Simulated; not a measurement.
# Simulated STM of Ru(0001)-(2x1)-Se, fcc site

Wanted: filled- and empty-state images of Ru(0001)-(2x1)-Se, fcc site.

Calculated with an electronic-structure code; plane-wave DFT, PBE-D3(BJ), built-in PAW, in the first sound run; inputs show where later runs differ.

### Step 1. Set-up

The cell holds 9 atoms: 8 Ru and 1 Se. Its edges and angles: a = 5.400 Å, b = 2.700 Å, c = 25.635 Å, α = 90.0°, β = 90.0°, γ = 60.0°. Vacuum lies along c.

Coordinates:

```cif
data_structure
_symmetry_space_group_name_H-M 'P 1'
_symmetry_Int_Tables_number 1
_cell_length_a 5.4000
_cell_length_b 2.7000
_cell_length_c 25.6353
_cell_angle_alpha 90.000
_cell_angle_beta 90.000
_cell_angle_gamma 60.000
_cell_volume 323.69
loop_
_atom_site_label
_atom_site_type_symbol
_atom_site_fract_x
_atom_site_fract_y
_atom_site_fract_z
_atom_site_occupancy
Ru1 Ru 0.33333 0.66667 0.33157 1
Ru2 Ru 0.83333 0.66667 0.33157 1
Ru3 Ru 0.00000 0.00000 0.41499 1
Ru4 Ru 0.50000 0.00000 0.41499 1
Ru5 Ru 0.33333 0.66667 0.49841 1
Ru6 Ru 0.83333 0.66667 0.49841 1
Ru7 Ru 0.00000 0.00000 0.58182 1
Ru8 Ru 0.50000 0.00000 0.58182 1
Se9 Se 0.16667 0.33333 0.66843 1
```

### Step 2. Relaxation

The structure is relaxed first, because levels and dipoles at a surface follow the positions of the outer atoms.

Input file input.yaml:

```yaml
crystal:
  lattice:
    - [5.4, 0.0, 0.0]
    - [1.35, 2.3382685902, 0.0]
    - [0.0, 0.0, 25.6352504499]
  atoms:
    - { symbol: Ru, position: [0.33333333, 0.66666667, 0.3315746814] }
    - { symbol: Ru, position: [0.83333333, 0.66666667, 0.3315746814] }
    - { symbol: Ru, position: [0.0, 0.0, 0.4149910695] }
    - { symbol: Ru, position: [0.5, 0.0, 0.4149910695] }
    - { symbol: Ru, position: [0.33333333, 0.66666667, 0.4984074575] }
    - { symbol: Ru, position: [0.83333333, 0.66666667, 0.4984074575] }
    - { symbol: Ru, position: [0.0, 0.0, 0.5818238456] }
    - { symbol: Ru, position: [0.5, 0.0, 0.5818238456] }
    - { symbol: Se, position: [0.1666666667, 0.3333333333, 0.6684253186] }
kpoints:
  mp_grid: { grid: [6, 12, 1] }
hamiltonian:
  xc: pbe
  dispersion: d3bj
scf:
  occupations: { method: fermi_dirac, width: 0.1 }
  convergence: { dr2_threshold: 1.0e-08 }
efield:
  axis: 3
  dipole_correction: true
  ramp_position: 0.97
  ramp_width: 0.06
relax:
  f_tol: 0.015
  max_steps: 90
  constraints: [{ sites: [0, 1, 2, 3] }]
output:
  write_potential: true
  write_density: true
  volumetric_format: npy
```

Launch:

```
> dft run input.yaml --threads 4 --pin off --max-ram 6144MiB --backend cpu --events-out ev --progress --plain --runs-dir out
```

Numbers of over 12 decimals in the logs are rounded to 6 here.

Output:

```text
Engine: dft, x86_64-unknown-linux-gnu
Pseudopotentials: kind: paw
Pseudopotential: Ru, paw, valence charge 16, recommended cutoff 420 eV (normal), Ru.paw
Pseudopotential: Se, paw, valence charge 16, recommended cutoff 420 eV (normal), Se.paw
Functional definition: PBE
  parameter kappa = 0.804
  parameter beta = 0.066725
  exchange = pbe_x(kappa = kappa, mu = beta*pi^2/3)
  correlation = pbe_c(beta = beta)
Crystal: 9 atoms, lattice volume = 323.687 Å³
Basis set: ecut = 420 eV, 6327 PW (Γ), exchange–correlation on 80×40×360 points (8 copies of the dense FFT grid, shifted against one another)
Bands: 87, of which v1, the nominal top of the filled ones, is band 72 counted from 1 (71 counted from 0)
Symmetry: 2 space group operations
Space group: Pm (ITA 6), of the structure as read, at distance tolerance 6.9e-5 Å
k-points: 25 of 72 (time reversal used)
Non-local potential: Ru, projectors of the file, l = 0: 3, l = 1: 2, l = 2: 2, l = 3: 1
Non-local potential: Se, projectors of the file, l = 0: 2, l = 1: 2, l = 2: 3, l = 3: 1
PAW form: soft (Blöchl's): semilocal exchange-correlation on the pseudo side does not see the compensation charge
PAW one-centre angular grid: Ru, 590 points (default); XC on 64 Gauss nodes
PAW one-centre angular grid: Se, 590 points (default); XC on 64 Gauss nodes
Initial density: superposition of atomic densities (neutral atoms: chi_scale 0, normalization atom), corrected by the library's trained network
Initial wavefunctions: pseudopotential atomic-orbital guess
Functional: x = pbe(κ = 0.804, μ = 0.219515), c = pbe(β = 0.066725)
SCF iter   1: F=—  HF=-52500.373895 eV  |F-HF|=—  |Δ(HF+E_count)|=         —  Δρ=1.66e-2  dr2=1.26e1  ethr=1.77e-3  p=0.073 e·Å  D=4.08e-2 V/Å  ΔV_dip=-1.05 eV  dr2_dipole=4.52e0  V_vac-E_F(+/−)=3.82/4.87 eV  ⟨swp⟩=7.4  Hψ=9044  notcnv=0  defer=2
efield: sawtooth ramp at fractional position 0.9700 (set: `efield.ramp_position`, or a place that a band, a saddle search or an elastic batch's reference lends), width 0.0600; the density the first Hamiltonian is built on has a dipole p = 0.073 e·Å; the dipole correction subtracts the counter field D = 4.08e-2 V/Å, which shifts the + side's vacuum level by -1.05 eV against the − side's; the planar-averaged density in the ramp window peaks in size at 5.3e-6 e/Å³
preconditioner: auto → LDOS  [metal: Δε(μ)=0.006 eV  Ē_g=5.098 eV  σ=0.100 eV  W_gap=0.02  n_scr=62 (ndim 8)  ℏωp=17.3 eV  f_vac=0.552  D(μ)=9.03/eV (n_scr^D=48)  β→1.0]
SCF iter   2: F=—  HF=-52500.156447 eV  |F-HF|=—  |Δ(HF+E_count)|=   2.17e-1  Δρ=5.60e-3  dr2=2.91e-1  ethr=1.77e-3  p=0.010 e·Å  D=5.51e-3 V/Å  ΔV_dip=-0.14 eV  dr2_dipole=1.07e-2  V_vac-E_F(+/−)=4.80/4.94 eV  ⟨swp⟩=2.2  Hψ=2767  notcnv=0  defer=5
SCF iter   3: F=—  HF=-52500.148244 eV  |F-HF|=—  |Δ(HF+E_count)|=   8.20e-3  Δρ=1.40e-3  dr2=1.44e-2  ethr=2.02e-4  p=0.034 e·Å  D=1.89e-2 V/Å  ΔV_dip=-0.48 eV  dr2_dipole=2.92e-3  V_vac-E_F(+/−)=4.55/5.04 eV  ⟨swp⟩=2.1  Hψ=3424  notcnv=0  defer=5
SCF iter   4: F=—  HF=-52500.146469 eV  |F-HF|=—  |Δ(HF+E_count)|=   1.78e-3  Δρ=4.34e-4  dr2=1.83e-3  ethr=1.00e-5  p=0.027 e·Å  D=1.52e-2 V/Å  ΔV_dip=-0.39 eV  dr2_dipole=2.66e-5  V_vac-E_F(+/−)=4.63/5.02 eV  ⟨swp⟩=2.9  Hψ=3725  notcnv=0  defer=5
SCF iter   5: F=—  HF=-52500.146195 eV  |F-HF|=—  |Δ(HF+E_count)|=   2.74e-4  Δρ=9.70e-5  dr2=3.83e-5  ethr=1.27e-6  p=0.028 e·Å  D=1.59e-2 V/Å  ΔV_dip=-0.41 eV  dr2_dipole=1.30e-6  V_vac-E_F(+/−)=4.62/5.03 eV  ⟨swp⟩=2.6  Hψ=3398  notcnv=0  defer=5
SCF iter   6: F=—  HF=-52500.146199 eV  |F-HF|=—  |Δ(HF+E_count)|=   4.26e-6  Δρ=3.32e-5  dr2=5.60e-6  ethr=2.66e-8  p=0.029 e·Å  D=1.61e-2 V/Å  ΔV_dip=-0.41 eV  dr2_dipole=3.68e-8  V_vac-E_F(+/−)=4.62/5.04 eV  ⟨swp⟩=2.9  Hψ=4076  notcnv=0  defer=5
SCF iter   7: F=—  HF=-52500.146188 eV  |F-HF|=—  |Δ(HF+E_count)|=   1.10e-5  Δρ=1.11e-5  dr2=9.13e-7  ethr=3.89e-9  p=0.029 e·Å  D=1.62e-2 V/Å  ΔV_dip=-0.42 eV  dr2_dipole=4.55e-8  V_vac-E_F(+/−)=4.62/5.04 eV  ⟨swp⟩=2.8  Hψ=3679  notcnv=0  defer=5
SCF iter   8: F=—  HF=-52500.146189 eV  |F-HF|=—  |Δ(HF+E_count)|=   5.23e-7  Δρ=4.36e-6  dr2=1.09e-7  ethr=6.34e-10  p=0.029 e·Å  D=1.62e-2 V/Å  ΔV_dip=-0.42 eV  dr2_dipole=1.28e-8  V_vac-E_F(+/−)=4.62/5.04 eV  ⟨swp⟩=2.6  Hψ=3453  notcnv=0  defer=5
SCF iter   9: F=-52500.146189 eV  HF=-52500.146189 eV  |F-HF|=7.65e-8  |Δ(HF+E_count)|=   1.01e-7  Δρ=1.49e-6  dr2=9.93e-9  ethr=6.94e-12  p=0.029 e·Å  D=1.63e-2 V/Å  ΔV_dip=-0.42 eV  dr2_dipole=7.56e-10  V_vac-E_F(+/−)=4.62/5.04 eV  ⟨swp⟩=8.4  Hψ=17586  notcnv=0
SCF 1 converged in 9 iterations: F = -52500.146189 eV  dr2 = 9.93e-9
  greatest PAW one-centre occupation: 1.000 electrons in one spin orbital (limit 2), on the Se atom at site 8 (counted from 0), in its partial waves of l = 2
relax step   1: F+E_penalty+E_count = -52500.14618881 eV  Δ(F+E_penalty+E_count) = +0.000e0 eV  max|allowed force component| = 1.545e0 eV/Å  Δτ_max = 0.0000 Å  (9 SCF iters, accepted)
Initial density: handed on by an earlier stage of this run
Initial wavefunctions: those handed on with the density
iter 1 solved again at ethr=8.31e-5 eV; its pass at ethr=3.10e-3 eV (dr2=1.20e-1 eV) is discarded
SCF iter   1: F=—  HF=-52500.400911 eV  |F-HF|=—  |Δ(HF+E_count)|=         —  Δρ=4.48e-3  dr2=1.40e-1  ethr=8.31e-5  p=0.029 e·Å  D=1.63e-2 V/Å  ΔV_dip=-0.42 eV  dr2_dipole=1.58e-4  V_vac-E_F(+/−)=4.62/5.04 eV  ⟨swp⟩=2.0  Hψ=8189  notcnv=0  defer=4
efield: sawtooth ramp at fractional position 0.9700 (set: `efield.ramp_position`, or a place that a band, a saddle search or an elastic batch's reference lends), width 0.0600; the density the first Hamiltonian is built on has a dipole p = 0.029 e·Å; the dipole correction subtracts the counter field D = 1.63e-2 V/Å, which shifts the + side's vacuum level by -0.42 eV against the − side's; the planar-averaged density in the ramp window peaks in size at 5.5e-6 e/Å³
preconditioner: auto → LDOS  [metal: Δε(μ)=0.033 eV  Ē_g=5.175 eV  σ=0.100 eV  W_gap=0.08  n_scr=62 (ndim 8)  ℏωp=17.3 eV  f_vac=0.556  D(μ)=9.16/eV (n_scr^D=48)  β→1.0]
SCF iter   2: F=—  HF=-52500.394243 eV  |F-HF|=—  |Δ(HF+E_count)|=   6.67e-3  Δρ=2.21e-3  dr2=2.34e-2  ethr=8.31e-5  p=0.042 e·Å  D=2.36e-2 V/Å  ΔV_dip=-0.61 eV  dr2_dipole=3.06e-5  V_vac-E_F(+/−)=4.42/5.03 eV  ⟨swp⟩=2.2  Hψ=3399  notcnv=0  defer=4
SCF iter   3: F=—  HF=-52500.390643 eV  |F-HF|=—  |Δ(HF+E_count)|=   3.60e-3  Δρ=1.17e-3  dr2=9.59e-3  ethr=1.62e-5  p=0.037 e·Å  D=2.09e-2 V/Å  ΔV_dip=-0.54 eV  dr2_dipole=1.30e-7  V_vac-E_F(+/−)=4.50/5.04 eV  ⟨swp⟩=2.9  Hψ=4525  notcnv=0  defer=4
[...]
SCF iter   7: F=—  HF=-52500.425850 eV  |F-HF|=—  |Δ(HF+E_count)|=   3.11e-6  Δρ=5.33e-6  dr2=2.12e-7  ethr=1.45e-9  p=0.043 e·Å  D=2.42e-2 V/Å  ΔV_dip=-0.62 eV  dr2_dipole=3.01e-8  V_vac-E_F(+/−)=4.43/5.05 eV  ⟨swp⟩=2.2  Hψ=3193  notcnv=0  defer=5
SCF iter   8: F=—  HF=-52500.425851 eV  |F-HF|=—  |Δ(HF+E_count)|=   1.45e-7  Δρ=2.42e-6  dr2=2.06e-8  ethr=1.47e-10  p=0.043 e·Å  D=2.42e-2 V/Å  ΔV_dip=-0.62 eV  dr2_dipole=1.11e-9  V_vac-E_F(+/−)=4.43/5.05 eV  ⟨swp⟩=2.6  Hψ=3788  notcnv=0  defer=4
SCF iter   9: F=-52500.425851 eV  HF=-52500.425851 eV  |F-HF|=2.15e-8  |Δ(HF+E_count)|=   7.39e-8  Δρ=9.63e-7  dr2=2.81e-9  ethr=6.94e-12  p=0.043 e·Å  D=2.42e-2 V/Å  ΔV_dip=-0.62 eV  dr2_dipole=1.39e-11  V_vac-E_F(+/−)=4.43/5.05 eV  ⟨swp⟩=10.5  Hψ=15603  notcnv=0
SCF 3 converged in 9 iterations: F = -52500.425851 eV  dr2 = 2.81e-9
relax step   3: F+E_penalty+E_count = -52500.42585062 eV  Δ(F+E_penalty+E_count) = -3.772e-2 eV  max|allowed force component| = 1.751e-1 eV/Å  Δτ_max = 0.1434 Å  (9 SCF iters, accepted)
[...]
relax step   4: F+E_penalty+E_count = -52500.42873847 eV  Δ(F+E_penalty+E_count) = -2.888e-3 eV  max|allowed force component| = 7.037e-2 eV/Å  Δτ_max = 0.0188 Å  (7 SCF iters, accepted)
[...]
relax step   5: F+E_penalty+E_count = -52500.42909273 eV  Δ(F+E_penalty+E_count) = -3.543e-4 eV  max|allowed force component| = 1.554e-2 eV/Å  Δτ_max = 0.0067 Å  (6 SCF iters, accepted)
SCF iter   1: F=—  HF=-52500.429242 eV  |F-HF|=—  |Δ(HF+E_count)|=         —  Δρ=1.22e-4  dr2=6.46e-5  ethr=1.55e-6  p=0.043 e·Å  D=2.43e-2 V/Å  ΔV_dip=-0.62 eV  dr2_dipole=1.34e-5  V_vac-E_F(+/−)=4.43/5.05 eV  ⟨swp⟩=2.3  Hψ=3888  notcnv=0  defer=5
efield: sawtooth ramp at fractional position 0.9700 (set: `efield.ramp_position`, or a place that a band, a saddle search or an elastic batch's reference lends), width 0.0600; the density the first Hamiltonian is built on has a dipole p = 0.043 e·Å; the dipole correction subtracts the counter field D = 2.43e-2 V/Å, which shifts the + side's vacuum level by -0.62 eV against the − side's; the planar-averaged density in the ramp window peaks in size at 6.0e-6 e/Å³
preconditioner: auto → LDOS  [metal: Δε(μ)=0.019 eV  Ē_g=5.241 eV  σ=0.100 eV  W_gap=0.05  n_scr=62 (ndim 8)  ℏωp=17.3 eV  f_vac=0.560  D(μ)=8.92/eV (n_scr^D=48)  β→1.0]
SCF iter   2: F=—  HF=-52500.429153 eV  |F-HF|=—  |Δ(HF+E_count)|=   8.92e-5  Δρ=7.40e-5  dr2=3.49e-5  ethr=4.49e-8  p=0.044 e·Å  D=2.45e-2 V/Å  ΔV_dip=-0.63 eV  dr2_dipole=1.55e-8  V_vac-E_F(+/−)=4.42/5.05 eV  ⟨swp⟩=3.0  Hψ=4610  notcnv=0  defer=5
SCF iter   3: F=—  HF=-52500.429150 eV  |F-HF|=—  |Δ(HF+E_count)|=   2.82e-6  Δρ=3.00e-5  dr2=5.92e-6  ethr=2.43e-8  p=0.044 e·Å  D=2.44e-2 V/Å  ΔV_dip=-0.63 eV  dr2_dipole=1.90e-7  V_vac-E_F(+/−)=4.42/5.05 eV  ⟨swp⟩=2.1  Hψ=3370  notcnv=0  defer=5
SCF iter   4: F=—  HF=-52500.429130 eV  |F-HF|=—  |Δ(HF+E_count)|=   2.04e-5  Δρ=7.00e-6  dr2=2.17e-7  ethr=4.11e-9  p=0.044 e·Å  D=2.44e-2 V/Å  ΔV_dip=-0.63 eV  dr2_dipole=2.27e-9  V_vac-E_F(+/−)=4.42/5.05 eV  ⟨swp⟩=3.0  Hψ=3655  notcnv=0  defer=5
SCF iter   5: F=—  HF=-52500.429130 eV  |F-HF|=—  |Δ(HF+E_count)|=   5.78e-9  Δρ=2.18e-6  dr2=1.86e-8  ethr=1.51e-10  p=0.044 e·Å  D=2.44e-2 V/Å  ΔV_dip=-0.63 eV  dr2_dipole=5.25e-11  V_vac-E_F(+/−)=4.42/5.05 eV  ⟨swp⟩=3.1  Hψ=4146  notcnv=0  defer=5
SCF iter   6: F=-52500.429130 eV  HF=-52500.429130 eV  |F-HF|=1.98e-8  |Δ(HF+E_count)|=   3.97e-8  Δρ=8.81e-7  dr2=3.46e-9  ethr=6.94e-12  p=0.044 e·Å  D=2.44e-2 V/Å  ΔV_dip=-0.63 eV  dr2_dipole=2.00e-11  V_vac-E_F(+/−)=4.42/5.05 eV  ⟨swp⟩=10.3  Hψ=15670  notcnv=0
SCF 6 converged in 6 iterations: F = -52500.429130 eV  dr2 = 3.46e-9
relax step   6: F+E_penalty+E_count = -52500.42913000 eV  Δ(F+E_penalty+E_count) = -3.727e-5 eV  max|allowed force component| = 7.547e-3 eV/Å  Δτ_max = 0.0058 Å  (6 SCF iters, accepted)
NSCF: frozen V_eff on 25 k-points
the band table was solved once a step of the walk had ended and its energy, with any forces and stress, was formed, with the checks that follow a solve (9617 applications of the Hamiltonian). They found nothing against the state; the energy, forces and stress were not computed again (output.eigenvalues in the input reference)
WARN: The output density's exchange-correlation potential varies sharply where the density is thin. Do not read a vacuum level from v_tot or v_xc, or from such a field of the output density. On a cell that repeats whose density bears no net charge and no dipole along the vacuum's axis use v_es (v_loc + v_h of the components); under efield.dipole_correction with no amplitude use v_es + v_field, which holds any externa [...]
SCF converged after 6 iterations
Free energy (F): -52500.429130 eV
Harris-Foulkes:  -52500.429130 eV  (|F-HF|=1.98e-8)
Internal energy: -52500.137329 eV  (E = F + TS)
E sigma→0 (E₀):  -52500.283230 eV
Entropy (-TS):   -0.291801 eV (-32.422 meV/atom)
Fermi energy:    5.792347 eV
Dipole field:    D = 0.024412 V/Å  (p = 0.043668 e·Å, saw-weighted, corrected)
Work function:   Φ+ = 4.4241 eV   Φ− = 5.0499 eV
Levels:          The Fermi level and band energies are counted from a zero that moves with the ramp; work functions are not
--- Per-component energies (eV) ---
  E_band       = -3116.976629
  E_kinetic    = 4231.416507
  E_local      = -259809.697355  (includes V_loc(G=0)·N_el)
  E_nonlocal   = 2153.537206
  E_hartree    = 126935.967263
  E_xc         = -1625.924206
  E_vxc        = -2008.237413  (∫ρ·V_xc dr)
  E_paw        = -29599.264836  (= ΣΔE_a)
  E_vpaw       = -1557.864584  (= ΣTr[D̂ρ^β])
  E_aug_tail   = -0.002160  (compensation charges beyond the density's cutoff)
  E_efield     = 0.000533  (sawtooth field / dipole correction)
  E_vefield    = 1.945672  (∫n·V_field dr)
  E_ewald      = 105218.072465
  E_disp       = -4.242746  (pairwise vdW)
  E_smearing   = -0.291801  (= −TS)
  E_closure    = 0.000000  (closes the sum)
  Σ components = -52500.429130   (vs F -52500.429130, Δ=0.00e0)
--- Forces (eV/Å), atoms counted from 1 ---
  atom   1  Ru    -0.01244301     0.00718397     0.65554979
  atom   2  Ru     0.01195124    -0.00690005     0.58282063
  atom   3  Ru     0.02769133    -0.01598760    -0.72087449
  atom   4  Ru    -0.02587443     0.01493861    -0.51856347
  atom   5  Ru    -0.00569623     0.00328872     0.00055492
  atom   6  Ru     0.00528750    -0.00305274    -0.00010965
  atom   7  Ru    -0.00754719     0.00435737    -0.00456528
  atom   8  Ru     0.00399514    -0.00230660     0.00126091
  atom   9  Se     0.00263526    -0.00152147     0.00394372
  max |Σ_I F_I| component: 1.71e-5 eV/Å
--- Band table (eV; the first three rows and the last of 25) ---
  k-point 0: bands = [... 68 lower, 5.0304, 5.6184, 5.8590, 5.8815, 5.9635, 6.6133, 6.6288, 6.6542, ... 11 higher]
  k-point 1: bands = [... 68 lower, 4.8365, 5.3484, 5.5350, 5.7146, 5.8198, 6.0266, 6.2725, 6.6260, ... 11 higher]
  k-point 2: bands = [... 68 lower, 4.6688, 4.7769, 4.9222, 5.1812, 5.2797, 5.7145, 6.1069, 6.1991, ... 11 higher]
  k-point 24: bands = [... 68 lower, 5.0572, 5.3463, 5.8245, 5.8601, 6.0152, 6.2302, 6.6642, 6.8063, ... 11 higher]
--- Relaxed structure (6 steps of the walk, 6 accepted, 0 SCFs on fresh bases) ---
  F+E_penalty+E_count = -52500.42913000 eV   max|allowed force component| = 7.547e-3 eV/Å
  atoms:
    - { symbol: Ru, position: [0.33333333, 0.66666667, 0.3315746814] }
    - { symbol: Ru, position: [0.833333, 0.666667, 0.3315746814] }
    - { symbol: Ru, position: [0.0, 0.0, 0.414991] }
    - { symbol: Ru, position: [0.5, 0.0, 0.414991] }
    - { symbol: Ru, position: [0.334187, 0.665813, 0.498433] }
    - { symbol: Ru, position: [0.835061, 0.664939, 0.497118] }
    - { symbol: Ru, position: [-0.000998487, 0.000998487, 0.580471] }
    - { symbol: Ru, position: [0.498247, 0.00175271, 0.579356] }
    - { symbol: Se, position: [0.196277, 0.303723, 0.657281] }
```

It took 72 s on 4 threads of Intel Xeon Platinum 8559C (Emerald Rapids), shared host; peak memory 1.3 GiB; 4.6 min of CPU time.

The steps of the relaxation:

| step | energy less that of the first step (eV) | largest force component (eV/Å) |
| --- | --- | --- |
| 1 | 0.0000 | 1.5454 |
| 2 | -0.2419 | 0.5236 |
| 3 | -0.2797 | 0.1751 |
| 4 | -0.2825 | 0.0704 |
| 5 | -0.2829 | 0.0155 |
| 6 | -0.2829 | 0.0075 |

Forces are held to the 2 operations that the run works with; a distortion that breaks them can't arise in this run.

The atoms that moved most (Å):

| atom | dx | dy | dz | length |
| --- | --- | --- | --- | --- |
| Se9 | 0.120 | -0.069 | -0.286 | 0.317 |
| Ru8 | -0.007 | 0.004 | -0.063 | 0.064 |
| Ru7 | -0.004 | 0.002 | -0.035 | 0.035 |
| Ru6 | 0.007 | -0.004 | -0.033 | 0.034 |

This step gave:

* energy at zero smearing: -52500.2832 eV
* work function, upper face: 4.424 eV
* work function, lower face: 5.050 eV
* dipole along the normal: 0.04367 e·Å
* step between the vacuum levels: -0.6258 eV

The relaxation took 6 steps and lowered the energy by 0.28 eV; the largest force on the free atoms ends at 0.0075 eV/Å.

The work function of the upper face is 4.42 eV.

(Part 1 of 3 ends here.)

[Logs are printed without paths, hosts, clocks, repeated set-up lines and the standing remarks that a program may print on its own settings, such as how far it seeks lower states.]

[Hosts, paths, dates, database ids (printed as entryN), source tags and the programs' standing remarks are cut or masked in the printed files.]
